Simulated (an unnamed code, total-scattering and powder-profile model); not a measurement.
## A powder scan of Mn7Ru

Simulated profile: kinematic lines, pseudo-Voigt shape with a Gaussian part from the instrument and a Lorentzian part 0.9λ/(D cos θ) + 4ε tan θ from the sample; no absorption or asymmetry.

Set-up: neutrons of λ = 1.494 Å; 5° to 65° in steps of 0.05°; instrument width H² = U tan²θ + V tan θ + W with U = 0.0824, V = -0.0779, W = 0.151 deg²; strongest peak 3000 counts, Poisson noise, background 2 % of it at low angle. The phase is pure Mn7Ru. A made-up structure: cell and coordinates come from a PBE relaxation of a made-up starting structure. Peaks picked from the smoothed scan:

```csv
2θ (°),height,FWHM (°)
19.661,100.0,0.586
21.185,28.6,0.506
29.084,78.6,0.594
34.394,29.6,0.598
39.933,36.3,0.345
40.762,44.9,0.695
43.195,20.8,0.554
45.657,85.3,0.618
47.892,34.2,0.545
53.710,21.3,0.609
56.348,22.5,0.543
58.361,45.3,0.658
60.273,29.2,0.569
61.671,11.0,0.431
```

Picked widths are read at half the prominence, so those of peaks with close neighbours or at the end of the range are artefacts.

**Task.** Index the well-separated peaks and refine the cell.

On hexagonal axes (1/d² = 4(h² + hk + k²)/(3a²) + l²/c²) the peaks free of neighbours at other d are 19.661° = 100, 21.185° = 001, 29.084° = 101, 34.394° = 110, 43.195° = 002, 45.657° = 201, 47.892° = 102, 53.710° = 210, 56.348° = 112, 58.361° = 211. Least squares on the picked positions gives a = 5.0527 Å, c = 4.0586 Å, r.m.s. 0.0130° in 2θ. The other picked peaks are weak, overlap or lie at the end of the range, and are left out of the fit.

The simulation used a = 5.0529 Å, c = 4.0576 Å in P-6m2, with crystallites of 25 nm and microstrain 0.0005; 14 lines above 0.2 % of the strongest lie in the range and 14 maxima were picked. The fitted edges miss the true ones by up to 0.0010 Å.

In the true structure no condition holds for general hkl: the lattice is primitive. The space group sets no further condition on zones or rows. Absences alone leave P3, P-3, P312, P321, P3m1, P31m, P-31m, P-3m1, P6, P-6, P6/m, P622, P6mm, P-6m2, P-62m and P6/mmm; intensities must choose among them.

Run time: 3.2 min on 4 threads of Arm Neoverse V1, shared host (unnamed code, cell relaxation, PBE, spin-polarised, Mn7Ru, 8 atoms, k-mesh 6×6×7, cutoff 420 eV).

[Logs are printed without paths, hosts, clocks, repeated set-up lines and the standing remarks that a program may print on its own settings, such as how far it seeks lower states.]

[A formula made up here can match a known compound.]
